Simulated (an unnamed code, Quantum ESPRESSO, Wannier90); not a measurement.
# Ballistic channels from Wannier functions: straight chain of alternating B and N, spacing 1.34 Å, part 2 of 6

Aim: a Wannier model and the conductance steps that follow from it, for this wire: straight chain of alternating B and N, spacing 1.34 Å.

Quantum ESPRESSO 7.5 and Wannier90 3.1.0; plane-wave DFT, PBE, PseudoDojo norm-conserving pseudopotentials; cross-check by the unnamed code with PAW datasets.

So far. Step 2 (Self-consistent run): The run needed 13 iterations to bring the estimated error under 1e-07 Ry.

## (6) Wannier functions and transport, with dis_win_max − E_F = 9.0

Level of this step: maximally localised Wannier functions and ballistic conductance; plane-wave DFT, PBE, PseudoDojo norm-conserving pseudopotentials (Wannier90).

wan_try.win reads:

```
num_wann = 8
num_bands = 32
num_iter = 200
num_print_cycles = 20
conv_tol = 1e-8
conv_window = 5
guiding_centres = true
dis_num_iter = 1500
dis_conv_tol = 1e-8
dis_win_min = -14.8345
dis_win_max = 5.1655
dis_froz_max = -2.3345
search_shells = 120
fermi_energy = -3.8345

transport = true
transport_mode = bulk
one_dim_axis = z
dist_cutoff = 18.73
dist_cutoff_mode = one_dim
tran_win_min = -4.0
tran_win_max = 2.0
tran_energy_step = 0.02

bands_plot = true
bands_num_points = 96
begin kpoint_path
G 0.0 0.0 0.0 Z 0.0 0.0 0.5
end kpoint_path

begin projections
B:s;p
N:s;p
end projections

begin unit_cell_cart
ang
  8.0000000000 0.0000000000 0.0000000000
  0.0000000000 8.0000000000 0.0000000000
  0.0000000000 0.0000000000 2.6900000000
end unit_cell_cart

begin atoms_frac
  B  0.0000000000 0.0000000000 0.0000000000
  N  0.0000000000 0.0000000000 0.5000000000
end atoms_frac

mp_grid = 1 1 14
begin kpoints
  0.0 0.0 0.0000000000
  0.0 0.0 0.0714285714
  0.0 0.0 0.1428571429
  0.0 0.0 0.2142857143
  0.0 0.0 0.2857142857
  0.0 0.0 0.3571428571
  0.0 0.0 0.4285714286
  0.0 0.0 0.5000000000
  0.0 0.0 0.5714285714
  0.0 0.0 0.6428571429
  0.0 0.0 0.7142857143
  0.0 0.0 0.7857142857
  0.0 0.0 0.8571428571
  0.0 0.0 0.9285714286
end kpoints
```

Started as:

```sh
$ OMP_NUM_THREADS=1 wannier90.x wan_try > wan_try.run.log
```

The program printed:

```text
+---------------------------------------------------+
             |                                                   |
             |                   WANNIER90                       |
             |                                                   |
             +---------------------------------------------------+
             |                                                   |
             |        Welcome to the Maximally-Localized         |
             |        Generalized Wannier Functions code         |
[...]
|  Wannier90 Developer Group:                       |
             |    Giovanni Pizzi    (EPFL)                       |
             |    Valerio Vitale    (Cambridge)                  |
             |    David Vanderbilt  (Rutgers University)         |
             |    Nicola Marzari    (EPFL)                       |
             |    Ivo Souza         (Universidad del Pais Vasco) |
             |    Arash A. Mostofi  (Imperial College London)    |
             |    Jonathan R. Yates (University of Oxford)       |
[...]
|  For the full list of Wannier90 3.x authors,      |
             |  please check the code documentation and the      |
             |  README on the GitHub page of the code            |
[...]
|  Please cite                                      |
[...]
|  [ref] "Wannier90 as a community code:            |
             |        new features and applications",            |
             |        G. Pizzi et al., J. Phys. Cond. Matt. 32,  |
             |        165902 (2020).                             |
[...]
|  in any publications arising from the use of      |
             |  this code. For the method please cite            |
[...]
|  [ref] "Maximally Localized Generalised Wannier   |
             |         Functions for Composite Energy Bands"     |
             |         N. Marzari and D. Vanderbilt              |
             |         Phys. Rev. B 56 12847 (1997)              |
[...]
|  [ref] "Maximally Localized Wannier Functions     |
             |         for Entangled Energy Bands"               |
             |         I. Souza, N. Marzari and D. Vanderbilt    |
             |         Phys. Rev. B 65 035109 (2001)             |
[...]
| Copyright (c) 1996-2020                           |
             |        The Wannier90 Developer Group and          |
             |        individual contributors                    |
[...]
|      Release: 3.1.0        5th March    2020      |
[...]
| This program is free software; you can            |
[...]
|                        Shell   # Nearest-Neighbours                        |
 |                        -----   --------------------                        |
 |                          1               2                                 |
 |                          5               4                                 |
[...]
| Completeness relation is fully satisfied [Eq. (B1), PRB 56, 12847 (1997)]  |
[...]
|                  b_k Vectors (Ang^-1) and Weights (Ang^2)                  |
 |                  ----------------------------------------                  |
 |            No.         b_k(x)      b_k(y)      b_k(z)        w_b           |
 |            ---        --------------------------------     --------        |
 |             1         0.000000    0.000000    0.166840    17.962670        |
 |             2         0.000000    0.000000   -0.166840    17.962670        |
 |             3         0.785398    0.000000    0.000000     0.810569        |
 |             4         0.000000    0.785398    0.000000     0.810569        |
 |             5         0.000000   -0.785398    0.000000     0.810569        |
 |             6        -0.785398    0.000000    0.000000     0.810569        |
[...]
|                           b_k Directions (Ang^-1)                          |
 |                           -----------------------                          |
 |            No.           x           y           z                         |
 |            ---        --------------------------------                     |
 |             1         0.000000    0.000000    0.166840                     |
 |             2         0.785398    0.000000    0.000000                     |
 |             3         0.000000    0.785398    0.000000                     |
[...]
 *============================================================================*

 Starting a new Wannier90 calculation ...

 Reading overlaps from wan_try.mmn

 Reading projections from wan_try.amn

 *------------------------------- DISENTANGLE --------------------------------*
 +----------------------------------------------------------------------------+
 |                              Energy  Windows                               |
 |                              ---------------                               |
 |                   Outer:  -14.83450  to    5.16550  (eV)                   |
 |                   Inner:  -14.83450  to   -2.33450  (eV)                   |
 +----------------------------------------------------------------------------+
 Error at k-point    7 ndimwin  6 num_wann  8
 Exiting.......
 dis_windows: Energy window contains fewer states than number of target WFs
[the rest left out]
[key lines of the parts left out:]
|  Fermi energy (eV)                         :            -3.834             |
```

The input was rejected at the start.

The fault put into the input: an outer window with fewer states than Wannier functions at some k (dis_win_max − E_F = 9.0).

The outer window must hold at least num_wann states at every k: widen it, with enough bands computed to fill it.

(Continued in part 3 of 6.)

[Logs are printed without paths, hosts, clocks, repeated set-up lines and the standing remarks that a program may print on its own settings, such as how far it seeks lower states.]

[Hosts, paths, dates, database ids (printed as entryN), source tags and the programs' standing remarks are cut or masked in the printed files.]

[Maps of the electrostatic potential energy from the unnamed code leave out the sawtooth potential of an applied field or a dipole correction, so their vacuum need not be flat; planar profiles and work functions include it.]
